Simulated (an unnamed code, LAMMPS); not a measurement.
# N in place of O at several sites of glassy 39BaO-61TiO2 (mol %) (94 atoms), part 2 of 3

Aim: make N in place of O at several sites of glassy 39BaO-61TiO2 (mol %) (94 atoms), relax each, and compare their energies.

unnamed code; Kohn-Sham DFT, PBE, PAW (set soft_2), plane waves.

The cell: 14 Ba, 22 Ti and 58 O. The quench rate of 50 K/ps is many orders above laboratory rates. The network of bonds at the start is that of the classical potential that made the cell. The Brillouin zone is sampled at Γ only, in a cell whose shortest periodic width is 11 Å. Spin–orbit coupling is left out.

So far. Step 2 (Single point at the start): The r.m.s. force at the start is 0.72 eV/Å.

## (3) Relaxation

With the cell held, the atoms are moved downhill towards a nearby minimum.

The input, input.yaml:

```yaml
crystal:
  lattice:
    - [11.33512, 0.0, 0.0]
    - [0.0, 11.33512, 0.0]
    - [0.0, 0.0, 11.33512]
  atoms:
    [... the 94 atom lines of step 2 ...]
kpoints:
  mp_grid: { grid: [1, 1, 1] }
hamiltonian:
  xc: pbe
scf:
  occupations: { method: gaussian, width: 0.05 }
output:
  forces: true
relax:
  f_tol: 0.05
  max_steps: 120
```

The run is started by

```
$ dft run input.yaml --threads 4 --pin off --max-ram 8192MiB --backend cpu --events-out ev --progress --plain --runs-dir out
```

Numbers of over 12 decimals in the logs are rounded to 6 here.

What it wrote:

```text
[...]
Crystal: 94 atoms, lattice volume = 1456.392 Å³
Basis set: ecut = 420 eV, 28425 PW (Γ), exchange–correlation on 160×160×160 points (8 copies of the dense FFT grid, shifted against one another)
Bands: 470, of which v1, the nominal top of the filled ones, is band 376 counted from 1 (375 counted from 0)
Symmetry: 1 space group operations
[...]
k-points: 1
[...]
SCF iter   1: F=—  HF=-171330.154792 eV  |F-HF|=—  |Δ(HF+E_count)|=         —  Δρ=3.42e-3  dr2=1.65e-1  ethr=1.77e-3  ⟨swp⟩=7.0  Hψ=2154  notcnv=0  defer=11
[...]
SCF iter   7: F=-171330.152950 eV  HF=-171330.152950 eV  |F-HF|=3.74e-7  |Δ(HF+E_count)|=   3.66e-5  Δρ=3.99e-5  dr2=3.02e-5  ethr=8.31e-9  ⟨swp⟩=3.0  Hψ=1549  notcnv=0
SCF 1 converged in 7 iterations: F = -171330.152950 eV  dr2 = 3.02e-5
[...]
relax step   1: F+E_penalty+E_count = -171330.15295038 eV  Δ(F+E_penalty+E_count) = +0.000e0 eV  max|allowed force component| = 1.922e0 eV/Å  Δτ_max = 0.0000 Å  (7 SCF iters, dr2 threshold 6.25e-5 eV, accepted)
[...]
relax step   2: F+E_penalty+E_count = -171333.13141569 eV  Δ(F+E_penalty+E_count) = -2.978e0 eV  max|allowed force component| = 1.297e0 eV/Å  Δτ_max = 0.1994 Å  (8 SCF iters, dr2 threshold 1.00e-4 eV, accepted)
[...]
relax step   3: F+E_penalty+E_count = -171334.27679793 eV  Δ(F+E_penalty+E_count) = -1.145e0 eV  max|allowed force component| = 9.534e-1 eV/Å  Δτ_max = 0.1949 Å  (8 SCF iters, dr2 threshold 1.00e-4 eV, accepted)
relax step   4: F+E_penalty+E_count = -171335.13520113 eV  Δ(F+E_penalty+E_count) = -8.584e-1 eV  max|allowed force component| = 5.484e-1 eV/Å  Δτ_max = 0.2000 Å  (8 SCF iters, dr2 threshold 1.00e-4 eV, accepted)
relax step   5: F+E_penalty+E_count = -171335.37505623 eV  Δ(F+E_penalty+E_count) = -2.399e-1 eV  max|allowed force component| = 3.641e-1 eV/Å  Δτ_max = 0.2000 Å  (7 SCF iters, dr2 threshold 9.95e-5 eV, accepted)
relax step   6: F+E_penalty+E_count = -171335.57300903 eV  Δ(F+E_penalty+E_count) = -1.980e-1 eV  max|allowed force component| = 3.572e-1 eV/Å  Δτ_max = 0.2000 Å  (9 SCF iters, dr2 threshold 4.39e-5 eV, accepted)
relax step   7: F+E_penalty+E_count = -171335.57128899 eV  Δ(F+E_penalty+E_count) = +1.720e-3 eV  max|allowed force component| = 3.926e-1 eV/Å  Δτ_max = 0.2000 Å  (8 SCF iters, dr2 threshold 5.63e-5 eV, rejected (line search))
relax step   8: F+E_penalty+E_count = -171335.65625964 eV  Δ(F+E_penalty+E_count) = -8.325e-2 eV  max|allowed force component| = 1.039e-1 eV/Å  Δτ_max = 0.0994 Å  (11 SCF iters, accepted)
relax step   9: F+E_penalty+E_count = -171335.66146531 eV  Δ(F+E_penalty+E_count) = -5.206e-3 eV  max|allowed force component| = 1.352e-1 eV/Å  Δτ_max = 0.0603 Å  (11 SCF iters, accepted)
relax step  10: F+E_penalty+E_count = -171335.66778707 eV  Δ(F+E_penalty+E_count) = -6.322e-3 eV  max|allowed force component| = 1.656e-1 eV/Å  Δτ_max = 0.1500 Å  (12 SCF iters, accepted)
relax step  11: F+E_penalty+E_count = -171335.69191429 eV  Δ(F+E_penalty+E_count) = -2.413e-2 eV  max|allowed force component| = 7.486e-2 eV/Å  Δτ_max = 0.0412 Å  (7 SCF iters, dr2 threshold 2.74e-5 eV, accepted)
relax step  12: F+E_penalty+E_count = -171335.73591248 eV  Δ(F+E_penalty+E_count) = -4.400e-2 eV  max|allowed force component| = 2.364e-1 eV/Å  Δτ_max = 0.2000 Å  (13 SCF iters, accepted)
relax step  13: F+E_penalty+E_count = -171335.77268535 eV  Δ(F+E_penalty+E_count) = -3.677e-2 eV  max|allowed force component| = 2.365e-1 eV/Å  Δτ_max = 0.1959 Å  (9 SCF iters, dr2 threshold 1.14e-5 eV, accepted)
relax step  14: F+E_penalty+E_count = -171335.81816842 eV  Δ(F+E_penalty+E_count) = -4.548e-2 eV  max|allowed force component| = 1.780e-1 eV/Å  Δτ_max = 0.0428 Å  (6 SCF iters, dr2 threshold 5.60e-5 eV, accepted)
relax step  15: F+E_penalty+E_count = -171335.77751181 eV  Δ(F+E_penalty+E_count) = +4.066e-2 eV  max|allowed force component| = 4.066e-1 eV/Å  Δτ_max = 0.2000 Å  (9 SCF iters, dr2 threshold 1.79e-5 eV, rejected (line search))
relax step  16: F+E_penalty+E_count = -171335.88156802 eV  Δ(F+E_penalty+E_count) = -6.340e-2 eV  max|allowed force component| = 1.354e-1 eV/Å  Δτ_max = 0.0975 Å  (12 SCF iters, accepted)
relax step  17: F+E_penalty+E_count = -171335.91159170 eV  Δ(F+E_penalty+E_count) = -3.002e-2 eV  max|allowed force component| = 1.548e-1 eV/Å  Δτ_max = 0.1000 Å  (8 SCF iters, dr2 threshold 1.04e-5 eV, accepted)
relax step  18: F+E_penalty+E_count = -171335.92531078 eV  Δ(F+E_penalty+E_count) = -1.372e-2 eV  max|allowed force component| = 1.326e-1 eV/Å  Δτ_max = 0.0637 Å  (8 SCF iters, dr2 threshold 1.39e-5 eV, accepted)
relax step  19: F+E_penalty+E_count = -171335.94757483 eV  Δ(F+E_penalty+E_count) = -2.226e-2 eV  max|allowed force component| = 1.026e-1 eV/Å  Δτ_max = 0.0463 Å  (7 SCF iters, dr2 threshold 1.29e-5 eV, accepted)
relax step  20: F+E_penalty+E_count = -171335.98240341 eV  Δ(F+E_penalty+E_count) = -3.483e-2 eV  max|allowed force component| = 1.301e-1 eV/Å  Δτ_max = 0.1354 Å  (9 SCF iters, dr2 threshold 6.30e-6 eV, accepted)
relax step  21: F+E_penalty+E_count = -171336.02160780 eV  Δ(F+E_penalty+E_count) = -3.920e-2 eV  max|allowed force component| = 2.244e-1 eV/Å  Δτ_max = 0.1909 Å  (9 SCF iters, dr2 threshold 1.01e-5 eV, accepted)
relax step  22: F+E_penalty+E_count = -171336.10725749 eV  Δ(F+E_penalty+E_count) = -8.565e-2 eV  max|allowed force component| = 2.500e-1 eV/Å  Δτ_max = 0.2000 Å  (7 SCF iters, dr2 threshold 5.03e-5 eV, accepted)
relax step  23: F+E_penalty+E_count = -171336.22527063 eV  Δ(F+E_penalty+E_count) = -1.180e-1 eV  max|allowed force component| = 2.190e-1 eV/Å  Δτ_max = 0.1949 Å  (7 SCF iters, dr2 threshold 6.25e-5 eV, accepted)
relax step  24: F+E_penalty+E_count = -171336.30878778 eV  Δ(F+E_penalty+E_count) = -8.352e-2 eV  max|allowed force component| = 2.599e-1 eV/Å  Δτ_max = 0.1950 Å  (7 SCF iters, dr2 threshold 3.68e-5 eV, accepted)
relax step  25: F+E_penalty+E_count = -171336.32440073 eV  Δ(F+E_penalty+E_count) = -1.561e-2 eV  max|allowed force component| = 3.902e-1 eV/Å  Δτ_max = 0.1354 Å  (7 SCF iters, dr2 threshold 5.18e-5 eV, accepted)
relax step  26: F+E_penalty+E_count = -171336.40504902 eV  Δ(F+E_penalty+E_count) = -8.065e-2 eV  max|allowed force component| = 2.371e-1 eV/Å  Δτ_max = 0.0652 Å  (6 SCF iters, dr2 threshold 1.00e-4 eV, accepted)
relax step  27: F+E_penalty+E_count = -171336.51076437 eV  Δ(F+E_penalty+E_count) = -1.057e-1 eV  max|allowed force component| = 2.738e-1 eV/Å  Δτ_max = 0.2000 Å  (9 SCF iters, dr2 threshold 2.08e-5 eV, accepted)
relax step  28: F+E_penalty+E_count = -171336.59977909 eV  Δ(F+E_penalty+E_count) = -8.901e-2 eV  max|allowed force component| = 3.756e-1 eV/Å  Δτ_max = 0.1948 Å  (8 SCF iters, dr2 threshold 2.77e-5 eV, accepted)
relax step  29: F+E_penalty+E_count = -171336.68713820 eV  Δ(F+E_penalty+E_count) = -8.736e-2 eV  max|allowed force component| = 3.476e-1 eV/Å  Δτ_max = 0.1919 Å  (7 SCF iters, dr2 threshold 1.00e-4 eV, accepted)
relax step  30: F+E_penalty+E_count = -171336.76872363 eV  Δ(F+E_penalty+E_count) = -8.159e-2 eV  max|allowed force component| = 2.402e-1 eV/Å  Δτ_max = 0.0745 Å  (6 SCF iters, dr2 threshold 1.00e-4 eV, accepted)
relax step  31: F+E_penalty+E_count = -171336.87879224 eV  Δ(F+E_penalty+E_count) = -1.101e-1 eV  max|allowed force component| = 2.143e-1 eV/Å  Δτ_max = 0.2000 Å  (8 SCF iters, dr2 threshold 2.76e-5 eV, accepted)
relax step  32: F+E_penalty+E_count = -171336.88428485 eV  Δ(F+E_penalty+E_count) = -5.493e-3 eV  max|allowed force component| = 2.555e-1 eV/Å  Δτ_max = 0.0957 Å  (8 SCF iters, dr2 threshold 2.19e-5 eV, accepted)
relax step  33: F+E_penalty+E_count = -171336.91961788 eV  Δ(F+E_penalty+E_count) = -3.533e-2 eV  max|allowed force component| = 1.575e-1 eV/Å  Δτ_max = 0.0576 Å  (6 SCF iters, dr2 threshold 5.19e-5 eV, accepted)
relax step  34: F+E_penalty+E_count = -171336.84829061 eV  Δ(F+E_penalty+E_count) = +7.133e-2 eV  max|allowed force component| = 3.110e-1 eV/Å  Δτ_max = 0.2000 Å  (9 SCF iters, dr2 threshold 9.42e-6 eV, rejected (line search))
relax step  35: F+E_penalty+E_count = -171336.94036137 eV  Δ(F+E_penalty+E_count) = -2.074e-2 eV  max|allowed force component| = 8.693e-2 eV/Å  Δτ_max = 0.0714 Å  (13 SCF iters, accepted)
relax step  36: F+E_penalty+E_count = -171336.93142197 eV  Δ(F+E_penalty+E_count) = +8.939e-3 eV  max|allowed force component| = 1.080e-1 eV/Å  Δτ_max = 0.1000 Å  (11 SCF iters, rejected (line search))
[...]
relax step  37: F+E_penalty+E_count = -171336.94555986 eV  Δ(F+E_penalty+E_count) = -5.198e-3 eV  max|allowed force component| = 2.618e-2 eV/Å  Δτ_max = 0.0381 Å  (11 SCF iters, accepted)
SCF converged after 11 iterations
Free energy (F): -171336.945560 eV
[...]
Internal energy: -171336.945560 eV  (E = F + TS)
E sigma→0 (E₀):  -171336.945560 eV
Fermi energy:    8.369221 eV
[...]
--- Forces (eV/Å), atoms counted from 1 ---
  atom   1  Ba    -0.00183950    -0.00126846     0.00891181
  atom   2  Ba    -0.00053184     0.00346223    -0.00365855
  atom   3  Ba     0.00334627     0.00170953     0.00099431
  atom   4  Ba    -0.00926571    -0.00270119    -0.01514133
  atom   5  Ba     0.00507766     0.01139786     0.00053998
  atom   6  Ba     0.00735198    -0.00631903    -0.00703245
  atom   7  Ba    -0.00493692     0.00053192     0.00404745
  atom   8  Ba    -0.00590277    -0.01022293    -0.01609869
  atom   9  Ba     0.01360746    -0.01153446    -0.00964550
  atom  10  Ba     0.00840611    -0.00013021    -0.01250747
  atom  11  Ba     0.01121091     0.00919035     0.00203504
  atom  12  Ba    -0.00643896     0.00706530     0.00532833
  atom  13  Ba    -0.01319676    -0.01023770    -0.00523907
  atom  14  Ba     0.00915089     0.00792123     0.01526979
[...]
atom  93  O     -0.00109574    -0.00317053    -0.01607491
  atom  94  O     -0.00579781     0.00012102    -0.00838483
  max |Σ_I F_I| component: 2.85e-5 eV/Å
--- Relaxed structure (37 steps of the walk, 33 accepted, 0 SCFs on fresh bases) ---
  F+E_penalty+E_count = -171336.94555986 eV   max|allowed force component| = 2.618e-2 eV/Å
  atoms:
    - { symbol: Ba, position: [0.676417, 0.901335, 0.905647] }
    - { symbol: Ba, position: [0.723981, 0.172445, 0.130048] }
    - { symbol: Ba, position: [0.179040, 0.145108, 0.250531] }
    - { symbol: Ba, position: [1.004925, 0.658445, 0.247258] }
[...]
- { symbol: O, position: [0.941905, 0.057061, 0.191226] }
```

Run time: 11 min. Hardware: 4 threads of Arm Neoverse V1, shared host; peak memory 2.1 GiB; 42 min of CPU time.

The relaxation converged after 37 steps, 6.79 eV below its start, with a largest force component of 0.026 eV/Å.

## (4) Single point at the relaxed geometry

The electronic structure is read at the final geometry, in a run of its own.

The input, input.yaml:

```yaml
crystal:
  lattice:
    - [11.33512, 0.0, 0.0]
    - [0.0, 11.33512, 0.0]
    - [0.0, 0.0, 11.33512]
  atoms:
    - { symbol: Ba, position: [0.67642, 0.90133, 0.90565] }
    - { symbol: Ba, position: [0.72398, 0.17245, 0.13005] }
    - { symbol: Ba, position: [0.17904, 0.14511, 0.25053] }
    - { symbol: Ba, position: [0.00493, 0.65844, 0.24726] }
    - { symbol: Ba, position: [0.25351, 0.72313, 0.83632] }
    - { symbol: Ba, position: [0.13941, 0.19644, 0.6315] }
    [... 82 atom lines left out ...]
    - { symbol: O, position: [0.32826, 0.79558, 0.05445] }
    - { symbol: O, position: [0.31821, 0.20027, 0.06335] }
    - { symbol: O, position: [0.02239, 0.41381, 0.24816] }
    - { symbol: O, position: [0.56499, 0.73941, 0.58134] }
    - { symbol: O, position: [0.09131, 0.90818, 0.67598] }
    - { symbol: O, position: [0.94191, 0.05706, 0.19123] }
kpoints:
  mp_grid: { grid: [1, 1, 1] }
hamiltonian:
  xc: pbe
scf:
  occupations: { method: gaussian, width: 0.05 }
output:
  forces: true
  stress: true
  populations: true
  dos:
    method: { smearing: { sigma: 0.15 } }
    de: 0.1
    projected: { site_lists: { Ba: [Ba], O: [O], Ti: [Ti] } }
  eigenvalues: true
  write_density: true
  write_potential: true
  volumetric_format: npy
```

What it wrote:

```text
[...]
Crystal: 94 atoms, lattice volume = 1456.392 Å³
Basis set: ecut = 420 eV, 28425 PW (Γ), exchange–correlation on 160×160×160 points (8 copies of the dense FFT grid, shifted against one another)
Bands: 470, of which v1, the nominal top of the filled ones, is band 376 counted from 1 (375 counted from 0)
Symmetry: 1 space group operations
[...]
k-points: 1
[...]
SCF iter   1: F=—  HF=-171336.952871 eV  |F-HF|=—  |Δ(HF+E_count)|=         —  Δρ=3.30e-3  dr2=1.58e-1  ethr=1.77e-3  ⟨swp⟩=6.0  Hψ=2017  notcnv=0  defer=21
[...]
SCF iter  12: F=-171336.945550 eV  HF=-171336.945550 eV  |F-HF|=1.31e-8  |Δ(HF+E_count)|=   5.49e-8  Δρ=1.32e-6  dr2=3.34e-8  ethr=1.33e-11  ⟨swp⟩=16.0  Hψ=3729  notcnv=0
SCF 1 converged in 12 iterations: F = -171336.945550 eV  dr2 = 3.34e-8
[...]
SCF converged after 12 iterations
Free energy (F): -171336.945550 eV
[...]
Internal energy: -171336.945550 eV  (E = F + TS)
E sigma→0 (E₀):  -171336.945550 eV
Fermi energy:    8.369083 eV
[...]
--- Forces (eV/Å), atoms counted from 1 ---
  atom   1  Ba    -0.00211850    -0.00103640     0.00854993
  atom   2  Ba    -0.00084743     0.00326326    -0.00358420
  atom   3  Ba     0.00326805     0.00191596     0.00120857
  atom   4  Ba    -0.00954291    -0.00267164    -0.01481202
  atom   5  Ba     0.00544445     0.01149023     0.00014382
  atom   6  Ba     0.00713256    -0.00611746    -0.00677088
  atom   7  Ba    -0.00496575     0.00014754     0.00423548
  atom   8  Ba    -0.00589478    -0.01070490    -0.01614575
  atom   9  Ba     0.01404499    -0.01163015    -0.01009821
  atom  10  Ba     0.00872444    -0.00001107    -0.01271771
  atom  11  Ba     0.01065444     0.00907289     0.00209914
  atom  12  Ba    -0.00618989     0.00721420     0.00522690
  atom  13  Ba    -0.01329243    -0.01025209    -0.00549032
  atom  14  Ba     0.00914930     0.00825593     0.01482516
[...]
atom  93  O     -0.00040805    -0.00316047    -0.01667493
  atom  94  O     -0.00533678    -0.00017414    -0.01014504
  max |Σ_I F_I| component: 4.32e-5 eV/Å
--- Stress (GPa, compression-positive) ---
        0.817078      -0.177320      -0.929010
       -0.177321       0.506737      -0.200181
       -0.929011      -0.200180       0.097929
  P = ⅓ Tr σ = 0.4739 GPa (4.739 kbar)
--- Band table (eV) ---
[...]
--- Löwdin populations: 94 sites ---
  site symbol       q [e]
     0     Ba      8.2368
     1     Ba      8.2337
     2     Ba      8.2202
[...]
93      O      6.8045
  spilling = 0.007507 (of n_electrons = 752.000000)
```

Wall time 36 s (4 threads); peak memory 2.2 GiB; 2.4 min of CPU time.

The run gave:

* free energy: -171336.9455 eV
* free energy per atom: -1822.7335 eV/atom
* SCF cycles: 12
* pressure: 0.4739 GPa
* r.m.s. force component: 0.008 eV/Å
* longest force: 0.02802 eV/Å
* Fermi energy: 8.369 eV
* gap (highest filled to lowest empty level): 2.389 eV
* spilling of the projection: 0.007507

(Part 2 of 3 ends here.)

[Logs are printed without paths, hosts, clocks, repeated set-up lines and the standing remarks that a program may print on its own settings, such as how far it seeks lower states.]

[Hosts, paths, dates, database ids (printed as entryN), source tags and the programs' standing remarks are cut or masked in the printed files.]
